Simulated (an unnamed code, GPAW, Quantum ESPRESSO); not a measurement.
## Simulated XPS, UPS and emission spectra of Al2Cu

Wanted: projected DOS of Al2Cu, weighted into photoemission and X-ray emission spectra, at several levels of theory.

Method: DFT, LDA, plane-wave PAW, default files, scalar-relativistic, in the first sound run; inputs show where later runs differ, in the unnamed code, Quantum ESPRESSO 7.5 and GPAW 26.7.0.

### Step 1. The structure

The structure is tetragonal, space group I4/mcm (No. 140). The conventional cell has a = 6.067 Å, b = 6.067 Å, c = 4.877 Å, α = 90.00°, β = 90.00°, γ = 90.00°. Cu has 2 Cu at 2.44 Å and 8 Al at 2.59 Å nearest. Nearest to Al lie 4 Cu at 2.59 Å and 1 Al at 2.71 Å. Farther neighbours are not listed.

As a file:

```cif
data_structure
_symmetry_space_group_name_H-M 'I4/mcm'
_symmetry_Int_Tables_number 140
_cell_length_a 6.0670
_cell_length_b 6.0670
_cell_length_c 4.8770
_cell_angle_alpha 90.000
_cell_angle_beta 90.000
_cell_angle_gamma 90.000
_cell_volume 179.52
loop_
_atom_site_label
_atom_site_type_symbol
_atom_site_symmetry_multiplicity
_atom_site_Wyckoff_symbol
_atom_site_fract_x
_atom_site_fract_y
_atom_site_fract_z
_atom_site_occupancy
Cu1 Cu 4 a 0.00000 0.00000 0.75000 1
Al1 Al 8 h 0.15810 0.34190 0.50000 1
```

### Step 2. The base run

First the ground state, then the DOS by atom and shell, which the cross sections turn into spectra. The DOS is taken on a denser mesh than the density.

input.yaml reads:

```yaml
crystal:
  lattice:
    - [-3.0335, 3.0335, 2.4385]
    - [3.0335, -3.0335, 2.4385]
    - [3.0335, 3.0335, -2.4385]
  atoms:
    - { symbol: Cu, position: [0.25, 0.25, 0.0] }
    - { symbol: Cu, position: [0.75, 0.75, 0.0] }
    - { symbol: Al, position: [0.3419, 0.1581, 0.5] }
    - { symbol: Al, position: [0.8419, 0.3419, 0.1838] }
    - { symbol: Al, position: [0.6581, 0.8419, 0.5] }
    - { symbol: Al, position: [0.1581, 0.6581, 0.8162] }
kpoints:
  mp_grid: { grid: [10, 10, 10] }
  band_path:
    path:
      - [[0.0, 0.0, 0.0], [0.0, 0.0, 0.5], [-0.5, 0.5, 0.5], [0.0, 0.0, 0.0], [0.411546, 0.411546, -0.411546]]
      - [[-0.411546, 0.588454, 0.411546], [-0.5, 0.5, 0.5]]
      - [[0.0, 0.0, 0.5], [0.25, 0.25, 0.25], [0.0, 0.5, 0.0], [0.0, 0.0, 0.0]]
    npoints: 11
scf:
  occupations: { method: fermi_dirac, width: 0.05 }
  n_extra_bands: 16
hamiltonian:
  xc: lda
  pseudopotentials: { kind: paw }
output:
  forces: true
  stress: true
  dos:
    projected: true
    de: 0.05
    e_range: [-36, 12]
    nscf_kmesh: { grid: [16, 16, 16] }
  fatbands: true
  write_density: true
  write_potential: true
  elf: true
  volumetric_format: npy
```

Command:

```sh
$ dft run input.yaml --threads 4 --pin off --max-ram 12288MiB --backend cpu --events-out ev --progress --plain --runs-dir out
```

Numbers of over 12 decimals in the logs are rounded to 6 here.

The log of the run:

```text
scf.n_extra_bands = 16 over 25 filled bands (N_el = 50.0): the run solves 41 bands
Engine: dft, x86_64-unknown-linux-gnu
Pseudopotentials: kind: paw
Pseudopotential: Cu, paw, valence charge 19, recommended cutoff 420 eV (normal), Cu.paw
Pseudopotential: Al, paw, valence charge 3, recommended cutoff 420 eV (normal), Al.paw
Functional definition: SPW92
  exchange = slater_x
  correlation = pw_c
Crystal: 6 atoms, lattice volume = 89.758 Å³
Basis set: ecut = 420 eV, 1729 PW (Γ)
Bands: 41, of which v1, the nominal top of the filled ones, is band 25 counted from 1 (24 counted from 0)
Symmetry: 16 space group operations
Space group: I4/mcm (ITA 140), of the structure as read, at distance tolerance 4.5e-5 Å
k-points: 102 of 1000
Non-local potential: Cu, projectors of the file, l = 0: 3, l = 1: 2, l = 2: 3, l = 3: 1
Non-local potential: Al, projectors of the file, l = 0: 2, l = 1: 2, l = 2: 1
PAW form: soft (Blöchl's): semilocal exchange-correlation on the pseudo side does not see the compensation charge
PAW frozen core: Cu, regenerated for the run's functional, and the local potential with it (the file was generated under x = pbe(κ = 0.804, μ = 0.219515), c = pbe(β = 0.066725))
PAW frozen core: Al, regenerated for the run's functional, and the local potential with it (the file was generated under x = pbe(κ = 0.804, μ = 0.219515), c = pbe(β = 0.066725))
PAW one-centre angular grid: Cu, 590 points (default); XC on 64 Gauss nodes
PAW one-centre angular grid: Al, 110 points (default); XC on 64 Gauss nodes
Initial density: superposition of atomic densities (neutral atoms: chi_scale 0, normalization atom), corrected by the library's trained network
Initial wavefunctions: pseudopotential atomic-orbital guess
Functional: x = slater, c = lda
SCF iter   1: F=—  HF=-15163.988588 eV  |F-HF|=—  |Δ(HF+E_count)|=         —  Δρ=5.43e-3  dr2=2.93e-2  ethr=1.77e-3  ⟨swp⟩=5.9  Hψ=18949  notcnv=0  defer=540
preconditioner: auto → Kerker (q_TF=auto, 2.475 Å⁻¹)  [metal: Δε(μ)=0.024 eV  Ē_g=10.616 eV  σ=0.050 eV  W_gap=0.12  n_scr=16 (ndim 8)  ℏωp=22.9 eV  f_vac=0.000  D(μ)=1.92/eV (n_scr^D=12)]
SCF iter   2: F=—  HF=-15163.980667 eV  |F-HF|=—  |Δ(HF+E_count)|=   7.92e-3  Δρ=3.07e-3  dr2=1.79e-2  ethr=5.86e-5  ⟨swp⟩=2.5  Hψ=7176  notcnv=0  defer=734
SCF iter   3: F=—  HF=-15163.977036 eV  |F-HF|=—  |Δ(HF+E_count)|=   3.63e-3  Δρ=1.61e-3  dr2=3.47e-3  ethr=3.58e-5  ⟨swp⟩=1.1  Hψ=3338  notcnv=0  defer=734
SCF iter   4: F=—  HF=-15163.975873 eV  |F-HF|=—  |Δ(HF+E_count)|=   1.16e-3  Δρ=2.04e-4  dr2=3.20e-5  ethr=6.94e-6  ⟨swp⟩=2.0  Hψ=4982  notcnv=0  defer=734
SCF iter   5: F=—  HF=-15163.975857 eV  |F-HF|=—  |Δ(HF+E_count)|=   1.63e-5  Δρ=1.01e-4  dr2=6.82e-6  ethr=6.40e-8  ⟨swp⟩=2.0  Hψ=5879  notcnv=0  defer=734
SCF iter   6: F=—  HF=-15163.975855 eV  |F-HF|=—  |Δ(HF+E_count)|=   1.40e-6  Δρ=1.43e-5  dr2=1.72e-7  ethr=1.36e-8  ⟨swp⟩=2.0  Hψ=4485  notcnv=0  defer=734
SCF iter   7: F=-15163.975855 eV  HF=-15163.975855 eV  |F-HF|=5.40e-9  |Δ(HF+E_count)|=   5.52e-8  Δρ=4.13e-6  dr2=1.22e-8  ethr=2.00e-10  ⟨swp⟩=14.2  Hψ=28717  notcnv=0
SCF 1 converged in 7 iterations: F = -15163.975855 eV  dr2 = 1.22e-8
  greatest PAW one-centre occupation: 1.000 electrons in one spin orbital (limit 2), on the Cu atom at site 1 (counted from 0), in its partial waves of l = 0
NSCF: frozen V_eff on 91 k-points
NSCF: frozen V_eff on 349 k-points
SCF converged after 7 iterations
Free energy (F): -15163.975855 eV
Harris-Foulkes:  -15163.975855 eV  (|F-HF|=5.40e-9)
Internal energy: -15163.959865 eV  (E = F + TS)
E sigma→0 (E₀):  -15163.967860 eV
Entropy (-TS):   -0.015990 eV (-2.665 meV/atom)
Fermi energy:    10.027283 eV
--- Per-component energies (eV) ---
  E_band       = -939.233307
  E_kinetic    = 692.203085
  E_local      = -12461.864024  (includes V_loc(G=0)·N_el)
  E_nonlocal   = 821.678459
  E_hartree    = 5632.285902
  E_xc         = -337.428752
  E_vxc        = -350.879536  (∫ρ·V_xc dr)
  E_paw        = -4951.000077  (= ΣΔE_a)
  E_vpaw       = -904.954533  (= ΣTr[D̂ρ^β])
  E_aug_tail   = 0.000425  (compensation charges beyond the density's cutoff)
  E_ewald      = -4560.957069
  E_core_change = 1.122186  (= ΣΔE_core)
  E_smearing   = -0.015990  (= −TS)
  E_closure    = 0.000000  (closes the sum)
  Σ components = -15163.975855   (vs F -15163.975855, Δ=0.00e0)
--- Forces (eV/Å), atoms counted from 1 ---
  atom   1  Cu    -0.00000000    -0.00000000     0.00000000
  atom   2  Cu     0.00000000     0.00000000     0.00000000
  atom   3  Al     0.08994405    -0.08994405     0.00000000
  atom   4  Al    -0.08994405    -0.08994405     0.00000000
  atom   5  Al    -0.08994405     0.08994405     0.00000000
  atom   6  Al     0.08994405     0.08994405     0.00000000
  max |Σ_I F_I| component: 1.39e-17 eV/Å
--- Stress (GPa, compression-positive) ---
       -6.436678       0.000000       0.000000
        0.000000      -6.436678      -0.000000
        0.000000       0.000000      -6.497052
  P = ⅓ Tr σ = -6.4568 GPa (-64.568 kbar)
--- Band table (eV; the first three rows and the last of 102) ---
  k-point 0: bands = [... 21 lower, 8.0397, 8.6991, 8.8973, 8.8973, 9.2631, 9.5946, 10.1411, 11.4541, ... 12 higher]
  k-point 1: bands = [... 21 lower, 8.4893, 8.5012, 8.5864, 8.9832, 9.3587, 9.9235, 10.5841, 11.6949, ... 12 higher]
  k-point 2: bands = [... 21 lower, 8.0837, 8.1009, 8.6810, 9.1518, 9.2267, 11.1634, 11.4656, 12.3113, ... 12 higher]
  k-point 101: bands = [... 21 lower, 6.8308, 6.8308, 8.2482, 12.5282, 12.9848, 12.9848, 13.3920, 13.9590, ... 12 higher]
```

The job ended after 12 s (4 threads of Intel Xeon Platinum 8488C (Sapphire Rapids), shared host; peak memory 0.97 GiB).

Numbers from this step:

```yaml
free_energy: -15163.9759 eV
energy_at_zero_smearing: -15163.9679 eV
smearing_term_ts: 0.01599 eV
fermi_energy: 10.03 eV
symmetry_operations: 16
pressure: -6.457 GPa
zero_of_energy: Fermi level
share_of_occupied_states_in_no_projected_shell: 0.0098 of the occupied states in the window
dos_at_the_fermi_level: 2.024 states/eV/cell
```

Electronic bands along the path, in eV, zero at the Fermi level; # counts the bands kept:

| point | #13 | #14 | #15 | #16 | #17 | #18 | #19 | #20 |
| --- | --- | --- | --- | --- | --- | --- | --- | --- |
| Γ | -2.89 | -1.99 | -1.33 | -1.13 | -1.13 | -0.77 | -0.43 | 0.11 |
| 0.45 of the way | -2.37 | -2.06 | -2.05 | -1.32 | -0.84 | -0.83 | 1.46 | 1.71 |
| X | -2.79 | -2.72 | -1.42 | -1.24 | -1.03 | -0.64 | 0.79 | 1.21 |
| 0.45 of the way | -3.20 | -3.19 | -2.71 | -2.02 | 0.17 | 0.36 | 3.49 | 3.62 |
| M | -3.32 | -3.20 | -3.20 | -1.78 | 2.50 | 2.96 | 2.96 | 3.36 |
| 0.45 of the way | -3.19 | -3.19 | -1.92 | -1.75 | 0.29 | 0.56 | 1.62 | 2.19 |
| Γ | -2.89 | -1.99 | -1.33 | -1.13 | -1.13 | -0.77 | -0.43 | 0.11 |
| 0.55 of the way | -3.12 | -3.12 | -2.91 | -1.05 | -1.05 | -1.05 | 0.01 | 4.21 |
| Z | -3.29 | -3.23 | -3.23 | -1.02 | 1.46 | 1.77 | 1.77 | 2.04 |
| jump to Z0 | -3.29 | -3.23 | -3.23 | -1.02 | 1.46 | 1.77 | 1.77 | 2.04 |
| 0.55 of the way | -3.31 | -3.21 | -3.21 | -1.63 | 2.20 | 2.59 | 2.59 | 2.83 |
| M | -3.32 | -3.20 | -3.20 | -1.78 | 2.50 | 2.96 | 2.96 | 3.36 |
| jump to X | -2.79 | -2.72 | -1.42 | -1.24 | -1.03 | -0.64 | 0.79 | 1.21 |
| 0.45 of the way | -3.37 | -3.36 | -0.83 | -0.82 | 0.78 | 1.01 | 1.24 | 1.41 |
| P | -3.72 | -3.72 | 0.40 | 0.40 | 0.78 | 0.78 | 1.89 | 1.89 |
| 0.45 of the way | -3.56 | -3.56 | -1.02 | -1.02 | 0.40 | 0.40 | 2.60 | 2.60 |
| N | -3.06 | -3.06 | -2.57 | -2.57 | 0.23 | 0.23 | 4.01 | 4.01 |
| 0.45 of the way | -3.07 | -2.64 | -2.53 | -2.17 | -0.61 | 0.12 | 1.01 | 2.17 |
| Γ | -2.89 | -1.99 | -1.33 | -1.13 | -1.13 | -0.77 | -0.43 | 0.11 |

Of the projections kept (Cu s, Cu d, Al s, Al p, not projected), the largest for each band there; the rest of the weight can lie on other orbitals:

| point | #13 | #14 | #15 | #16 | #17 | #18 | #19 | #20 |
| --- | --- | --- | --- | --- | --- | --- | --- | --- |
| Γ | Al p 0.78 | Al p 0.59 | Al p 0.91 | Al p 0.97 | Al p 0.97 | Al p 0.78 | Al s 0.83 | Al p 0.88 |
| X | Al p 0.52 | Al p 0.99 | Al p 0.96 | Al p 0.93 | Al s 0.78 | Al p 0.45 | Al p 0.43 | Cu s 0.33 |
| M | Cu d 0.81 | Cu d 1.00 | Cu d 1.00 | Cu d 0.68 | Al p 0.74 | Al p 0.69 | Al p 0.69 | Al p 0.90 |
| Γ | Al p 0.78 | Al p 0.59 | Al p 0.91 | Al p 0.97 | Al p 0.97 | Al p 0.78 | Al s 0.83 | Al p 0.88 |
| Z | Cu d 0.80 | Cu d 0.98 | Cu d 0.98 | Al p 0.36 | Al p 0.62 | Al p 0.52 | Al p 0.52 | Al p 0.48 |
| Z0 | Cu d 0.80 | Cu d 0.98 | Cu d 0.98 | Al p 0.36 | Al p 0.62 | Al p 0.52 | Al p 0.52 | Al p 0.48 |

The DOS has structure finer than the step of the table below, so its rows give means over 1 eV, whole bins alone (the curve runs from -12.2 to 9.32 eV). Peaks (eV: height): total -4.1: 20.8, -3.2: 10.8; Cu 3d -4.1: 18.9, -3.2: 9.34; Al 3p -1.8: 1.39, -0.6: 1.57, 2.5: 1.55, 7.7: 2.15; Al 3s -5.3: 0.847, -0.6: 0.602, 2.5: 0.742, 3.5: 0.690; Cu 4s -4.5: 0.276, 2.5: 0.312, 4.5: 0.262, 7.7: 0.343.

* holds the states left over by the projection beside any projected weight of its own. DOS against E, zero at the Fermi level; means over each step; values in states/eV/cell:

| E (eV) | total | Cu 3d | Al 3p | Al 3s | Cu 4s | Cu 4p* |
| --- | --- | --- | --- | --- | --- | --- |
| -11 | 0.0327 | 0 | 0.00265 | 0.0168 | 0.0132 | 3.2e-5 |
| -10 | 0.499 | 8.9e-4 | 0.147 | 0.205 | 0.145 | 9.1e-4 |
| -9 | 0.831 | 0.00751 | 0.373 | 0.273 | 0.175 | 0.00268 |
| -8 | 1.08 | 0.0280 | 0.545 | 0.351 | 0.153 | 0.00579 |
| -7 | 1.41 | 0.109 | 0.714 | 0.431 | 0.143 | 0.0100 |
| -6 | 2.09 | 0.513 | 0.863 | 0.566 | 0.134 | 0.0176 |
| -5 | 5.86 | 4.24 | 0.889 | 0.532 | 0.171 | 0.0270 |
| -4 | 11.2 | 9.84 | 0.906 | 0.270 | 0.154 | 0.0520 |
| -3 | 5.32 | 3.73 | 1.05 | 0.414 | 0.0747 | 0.0541 |
| -2 | 2.31 | 0.561 | 1.23 | 0.385 | 0.0790 | 0.0582 |
| -1 | 2.19 | 0.262 | 1.33 | 0.433 | 0.0855 | 0.0784 |
| 0 | 2.05 | 0.186 | 1.21 | 0.465 | 0.0880 | 0.106 |
| 1 | 1.72 | 0.107 | 1.02 | 0.383 | 0.0732 | 0.136 |
| 2 | 2.28 | 0.119 | 1.11 | 0.557 | 0.258 | 0.233 |
| 3 | 2.68 | 0.0901 | 1.35 | 0.616 | 0.241 | 0.385 |
| 4 | 2.57 | 0.0556 | 1.29 | 0.531 | 0.228 | 0.458 |
| 5 | 2.80 | 0.0432 | 1.44 | 0.441 | 0.224 | 0.647 |
| 6 | 2.80 | 0.0303 | 1.42 | 0.361 | 0.202 | 0.782 |
| 7 | 3.10 | 0.0272 | 1.68 | 0.249 | 0.219 | 0.925 |
| 8 | 3.06 | 0.0181 | 1.57 | 0.146 | 0.246 | 1.08 |

Sums over each group's atoms; a table of it gives point samples, which can step over narrow peaks. Table of DOS of the group by E, zero at the Fermi level; values in states/eV:

| E (eV) | Cu1: Cu 3d | Al3: Al 3p | Al3: Al 3s | Cu1: Cu 4s |
| --- | --- | --- | --- | --- |
| -12 | 0 | 0 | 0 | 0 |
| -10 | 7.0e-4 | 0.148 | 0.211 | 0.150 |
| -8 | 0.0251 | 0.530 | 0.344 | 0.148 |
| -6 | 0.433 | 0.865 | 0.566 | 0.132 |
| -4 | 15.5 | 1.08 | 0.262 | 0.160 |
| -2 | 0.576 | 1.34 | 0.401 | 0.0854 |
| 0 | 0.177 | 1.17 | 0.463 | 0.0862 |
| 2 | 0.118 | 1.05 | 0.532 | 0.279 |
| 4 | 0.0531 | 1.25 | 0.514 | 0.224 |
| 6 | 0.0288 | 1.39 | 0.361 | 0.206 |
| 8 | 0.0163 | 1.47 | 0.137 | 0.234 |

This run's widths, added to any smearing of the DOS itself: Gaussian 0.15 eV, Lorentzian 0.05 eV plus 0.05 an eV of depth. Table of intensity by binding energy, zero at the Fermi level; values in % of the maximum within 13 eV:

| binding energy (eV) | 21.2 eV | 40.8 eV | 400 eV | 1486.7 eV | 5414.7 eV |
| --- | --- | --- | --- | --- | --- |
| -1.0 | 0.316 | 0.314 | 0.286 | 0.323 | 0.571 |
| -0.5 | 0.439 | 0.436 | 0.383 | 0.450 | 0.890 |
| 0.0 | 2.85 | 2.80 | 1.79 | 3.01 | 10.9 |
| 0.5 | 6.36 | 6.29 | 4.06 | 6.74 | 24.2 |
| 1.0 | 5.25 | 5.34 | 3.56 | 5.43 | 17.5 |
| 1.5 | 6.29 | 6.36 | 4.77 | 6.47 | 17.5 |
| 2.0 | 8.73 | 8.82 | 7.10 | 8.93 | 20.9 |
| 2.5 | 11.6 | 11.6 | 10.1 | 11.8 | 22.8 |
| 3.0 | 30.1 | 30.0 | 28.8 | 30.3 | 39.9 |
| 3.5 | 50.8 | 50.7 | 50.0 | 50.9 | 56.4 |
| 4.0 | 98.2 | 98.2 | 98.2 | 98.2 | 98.5 |
| 4.5 | 54.9 | 54.9 | 54.3 | 55.3 | 63.1 |
| 5.0 | 36.7 | 36.4 | 35.3 | 37.3 | 51.3 |
| 5.5 | 17.3 | 16.9 | 15.3 | 18.0 | 35.9 |
| 6.0 | 8.56 | 8.25 | 6.74 | 9.21 | 26.0 |
| 6.5 | 5.44 | 5.19 | 3.81 | 6.08 | 21.7 |
| 7.0 | 3.99 | 3.78 | 2.52 | 4.62 | 19.4 |
| 7.5 | 3.13 | 2.93 | 1.79 | 3.76 | 17.8 |
| 8.0 | 2.51 | 2.32 | 1.33 | 3.15 | 16.3 |
| 8.5 | 2.08 | 1.91 | 1.05 | 2.74 | 15.4 |
| 9.0 | 1.77 | 1.59 | 0.859 | 2.43 | 14.4 |
| 9.5 | 1.47 | 1.28 | 0.691 | 2.09 | 12.9 |
| 10.0 | 1.15 | 0.968 | 0.537 | 1.68 | 10.6 |
| 10.5 | 0.717 | 0.597 | 0.361 | 1.05 | 6.47 |
| 11.0 | 0.340 | 0.301 | 0.213 | 0.449 | 2.28 |
| 11.5 | - | 0.206 | 0.159 | 0.272 | 1.14 |
| 12.0 | - | 0.162 | 0.131 | 0.202 | 0.740 |

Maxima picked by a test of local sharpness, so broad peaks and shoulders can be missing; peaks within 0.45 eV of a curve's cut are left out. Valence peaks, by row:

| photon energy (eV) | binding energy (eV) | height (% of the maximum within 13 eV) | main shell | its share (%) |
| --- | --- | --- | --- | --- |
| 21.2 | 4 | 100 | Cu 3d | 97.99 |
| 21.2 | 3.3 | 55.79 | Cu 3d | 95.72 |
| 21.2 | 0.55 | 6.45 | Cu 3d | 44.62 |
| 40.8 | 4 | 100 | Cu 3d | 97.9 |
| 40.8 | 3.3 | 55.62 | Cu 3d | 95.91 |
| 40.8 | 0.55 | 6.379 | Cu 3d | 45.08 |
| 400 | 4 | 100 | Cu 3d | 99.26 |
| 400 | 3.3 | 54.89 | Cu 3d | 98.54 |
| 400 | 0.6 | 4.136 | Cu 3d | 70.83 |
| 1487 | 4 | 100 | Cu 3d | 97.56 |
| 1487 | 3.3 | 55.87 | Cu 3d | 95.16 |
| 1487 | 0.55 | 6.824 | Cu 3d | 41.99 |
| 5415 | 4 | 100 | Cu 3d | 85.04 |
| 5415 | 3.3 | 61.54 | Cu 3d | 75.3 |
| 5415 | 0.55 | 24.39 | Al 3s | 65.88 |

The intensity has structure finer than the step of the table below, so its rows give means over 0.5 eV, whole bins alone (the curve runs from -12.2 to 1.43 eV). Peaks (eV: height): Cu L-alpha -4.08: 99.6; Al K-beta -0.68: 100.0; Al K-beta, E along x -0.88: 104; Al K-beta, E along y -0.88: 104; Al K-beta, E along z -1.88: 99.0, -0.57: 96.4.

Shapes are the site's partial DOS without matrix elements, which overweights lines from ligand s bands. The intensity by emission energy less the core level's binding energy, zero at the Fermi level; means over each step; values in % of the unpolarised maximum:

| emission energy less the core level's binding energy (eV) | Cu L-alpha | Al K-beta | Al K-beta, E along x | Al K-beta, E along y | Al K-beta, E along z | Al L2,3 |
| --- | --- | --- | --- | --- | --- | --- |
| -11.5 | 0.584 | 3.03 | 3.02 | 3.02 | 3.04 | 2.79 |
| -11.0 | 0.678 | 4.57 | 4.54 | 4.54 | 4.62 | 6.16 |
| -10.5 | 0.799 | 7.96 | 7.89 | 7.89 | 8.12 | 16.8 |
| -10.0 | 0.959 | 13.7 | 13.6 | 13.6 | 14.0 | 28.3 |
| -9.5 | 1.18 | 20.7 | 20.6 | 20.6 | 21.1 | 35.4 |
| -9.0 | 1.49 | 27.8 | 27.7 | 27.7 | 28.2 | 40.4 |
| -8.5 | 1.94 | 34.3 | 34.0 | 34.0 | 35.0 | 45.3 |
| -8.0 | 2.61 | 40.5 | 40.2 | 40.2 | 41.1 | 51.8 |
| -7.5 | 3.68 | 46.8 | 46.4 | 46.4 | 47.6 | 58.5 |
| -7.0 | 5.45 | 52.7 | 52.1 | 52.1 | 53.7 | 64.4 |
| -6.5 | 8.64 | 58.0 | 57.4 | 57.4 | 59.2 | 72.7 |
| -6.0 | 15.1 | 63.2 | 63.0 | 63.0 | 63.6 | 83.3 |
| -5.5 | 28.9 | 66.7 | 67.9 | 67.9 | 64.3 | 95.2 |
| -5.0 | 51.4 | 67.2 | 70.6 | 70.6 | 60.5 | 80.2 |
| -4.5 | 78.4 | 70.4 | 74.7 | 74.7 | 61.9 | 47.2 |
| -4.0 | 96.6 | 71.1 | 76.0 | 76.0 | 61.4 | 43.6 |
| -3.5 | 76.3 | 69.8 | 75.4 | 75.4 | 58.5 | 55.7 |
| -3.0 | 47.5 | 79.0 | 84.1 | 84.1 | 68.9 | 64.2 |
| -2.5 | 23.8 | 85.3 | 87.3 | 87.3 | 81.4 | 60.1 |
| -2.0 | 14.2 | 92.2 | 90.3 | 90.3 | 95.8 | 60.9 |
| -1.5 | 9.44 | 92.4 | 94.2 | 94.2 | 88.6 | 56.9 |
| -1.0 | 6.70 | 96.6 | 102 | 102 | 84.7 | 64.4 |
| -0.5 | 5.26 | 95.2 | 95.2 | 95.2 | 92.9 | 85.6 |
| 0.0 | 3.45 | 54.8 | 51.9 | 51.9 | 53.4 | 41.7 |
| 0.5 | 2.02 | 16.0 | 15.2 | 15.2 | 15.1 | 1.70 |
| 1.0 | 1.44 | 7.16 | 7.07 | 7.07 | 6.81 | 0.819 |

Sums over each group's atoms; left-over states aren't shared out by site. Site centres, by row:

| group | element | shell | occupied states | centre of occupied part (eV) | centre up to the window's top (eV) |
| --- | --- | --- | --- | --- | --- |
| Cu1 | Cu | 4s | 1.38 | -5.906 | 0.4704 |
| Cu1 | Cu | 3d | 19.4 | -4.005 | -3.809 |
| Al3 | Al | 3s | 4.144 | -4.862 | -0.8422 |
| Al3 | Al | 3p | 8.736 | -3.942 | 1.251 |

Window up to 9.3 eV. Shell moments, by row:

| element | shell | occupied states an atom | centre of occupied part (eV) | rms width of occupied part (eV) | centre up to the window's top (eV) | rms width up to the window's top (eV) |
| --- | --- | --- | --- | --- | --- | --- |
| Cu | 4s | 0.6901 | -5.906 | 2.896 | 0.4704 | 6.039 |
| Cu | 4p* | 0.1804 | -2.657 | 2.06 | 6.005 | 3.084 |
| Cu | 3d | 9.702 | -4.005 | 0.9186 | -3.809 | 1.508 |
| Al | 3s | 1.036 | -4.862 | 2.866 | -0.8422 | 5.042 |
| Al | 3p | 2.184 | -3.942 | 2.67 | 1.251 | 5.096 |

ELF in the ab plane of the conventional cell at fractional z = 0.000, with atoms of Al within 0.2 Å of it. It is the smooth field of the valence electrons, not physical close to the nuclei.

Ten even steps from '_' (0.08) to '@' (0.85), each cell a mean:
```
::----======++%%@@@@++::--**++--::
--======--::--++##++..____++**==--
++****++--::::--++::__..__--++====
++++==------::--==--______::======
==::____..======++**++--::--::::==
==______..++++====++**++==::::::==
##--____::**++------======::::==**
@@##--::++**==--::::--========**%%
@@%%**==++==--::::::--++++====##@@
%%**==----====--::--==**++..__--%%
**==::::--++++++==--==**==______--
==--::::--==****++====++::______::
++------::__..==++==------....::++
========________====::::--==++****
--==++++..____..++++--::::==++++==
::--++**--__..++%%%%++----====----
::::==++++==++%%@@@@##++==++==--::
```
Columns run along a (6.1 Å), rows up along b (6.1 Å), edges of the conventional cell, whose origin can differ from the input's. Atoms in or near the plane, at fractional coordinates: Al at (0.66, 0.84), Al at (0.84, 0.34), Al at (0.34, 0.16), Al at (0.16, 0.66).

[end of part 1 of 7]

[Logs are printed without paths, hosts, clocks, repeated set-up lines and the standing remarks that a program may print on its own settings, such as how far it seeks lower states.]

[Hosts, paths, dates, database ids (printed as entryN), source tags and the programs' standing remarks are cut or masked in the printed files.]

[Maps of the electrostatic potential energy from the unnamed code leave out the sawtooth potential of an applied field or a dipole correction, so their vacuum need not be flat; work functions include it.]

[Peak lists hold at most the 14 tallest peaks of each spectrum; further lines can be left out.]
